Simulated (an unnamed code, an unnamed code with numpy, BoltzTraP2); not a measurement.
## KLiI2 (invented, CuAu-ordered zincblende type): |S| of electrons against n = N_ionised, fitted and tested on a withheld row

System: KLiI2 (invented, CuAu-ordered zincblende type), 1 Li, 1 K and 2 I in the cell, space group P-4m2. Cell as run: a = 4.841, b = 4.841, c = 7.453 Å, angles 90.0, 90.0, 90.0°, 4 atoms. From the study “KLiI2 (invented, CuAu-ordered zincblende type): polar coupling, polarons and model mobilities”.

Method: DFT PBEsol, scalar-relativistic, plane waves, PAW (unnamed code). Settings shared by all rows: cutoff 420 eV. The relaxation-time mobilities include in-scattering, computed again from the inputs after a first pass without it. The continuum model cannot tell whether a carrier traps itself on a few atoms, as holes do in many halides and oxides. Two models stand side by side: the polaron model dresses the carrier and counts polar modes alone, while the relaxation-time model keeps the bare mass and adds acoustic and impurity scattering, so their mobilities need not agree. Hellwarth's formula also reads low where kT is well under the phonon energy, by about 3kT/2ħω. These are closed-form models on parabolic, isotropic bands, good for trends.

Parabolic valleys; elastic rates added, polar scattering with in-scattering (Rode's ladder).

The table, with one value held back:

```
n = N_ionised (cm⁻³)  |S| of electrons (μV/K)
            1.000e15                      950
            1.000e16                        ?
            1.000e17                      564
            1.000e18                      382
            1.000e19                      198
            1.000e20                       65
```

Q: Choose a law, fit it, and give the withheld |S| of electrons (n = N_ionised = 1.000e16 cm⁻³).

**Law.** For a non-degenerate semiconductor the Seebeck coefficient moves by (k/e) ln 10 = 198 μV/K for each decade of carriers, a straight line in log10 n. Only rows with |S| over 200 μV/K (a picked bound, near the onset of degeneracy) and past any maximum of |S| are used. In symbols, S = c0 + c1 log10 n, with |S| of electrons in μV/K.

**Fit.** Least squares on 3 rows: the means are 16.6667 for log10 n and 632 for the value; the sums about the means are Sxx = 4.66667 and Sxy = -886. So c1 = Sxy/Sxx = -189.86 and c0 = 632 − c1 × 16.6667 = 3796.29.

```
n = N_ionised (cm⁻³)  log10 n  computed    fit  computed − fit
            1.000e15       15       950  948.4             1.6
            1.000e17       17       564  568.7            -4.7
            1.000e18       18       382  378.8             3.2
```

The slope is -190 μV/K a decade, 96 % of the non-degenerate 198.

**Prediction.** At n = N_ionised = 1.000e16 cm⁻³, log10 n = 16, so the law predicts 758.5 μV/K. The computed value is 754 μV/K, 4.5 below the prediction (0.6 % of it). The row lies between fitted rows, so this is an interpolation.

Wall times in the study that this comes from, which may hold more runs than are used here (PBEsol, KLiI2, 4 atoms), all on 2 threads of Arm Neoverse V2, shared host:

| program | run | k-mesh | cutoff | dense mesh | runs | wall time |
| --- | --- | --- | --- | --- | --- | --- |
| unnamed code | SCF | 4×4×4 | 420 eV | – | 1 | 3.7 s |
| unnamed code | cell relaxation | 4×4×4 | 420 eV | – | 1 | 22 s |
| unnamed code | cell relaxation | 6×6×4 | 420 eV | – | 2 | 24 to 52 s each |
| unnamed code | SCF, dense-mesh levels and bands, from a saved state | 6×6×4 | 420 eV | 12×12×8 | 1 | 48 s |
| unnamed code | SCF and states at listed k-points, from a saved state | 6×6×4 | 420 eV | – | 1 | 32 s |
| BoltzTraP2 | BoltzTraP2 interpolation and integration | – | – | 12×12×8 | 1 | 4.4 s |
| unnamed code | relaxation of atoms and states at listed k-points | 4×4×4 | 420 eV | – | 6 | 8.2 to 26 s each |
| unnamed code | DFPT phonons | 6×6×4 | 420 eV | – | 1 | 3.7 min |

[Launcher and loader lines and one remark on files are left out of these logs.]

[Logs are printed without paths, hosts, clocks, repeated set-up lines and the standing remarks that a program may print on its own settings, such as how far it seeks lower states.]

[Hosts, paths, dates, database ids (printed as entryN), source tags and the programs' standing remarks are cut or masked in the printed files.]
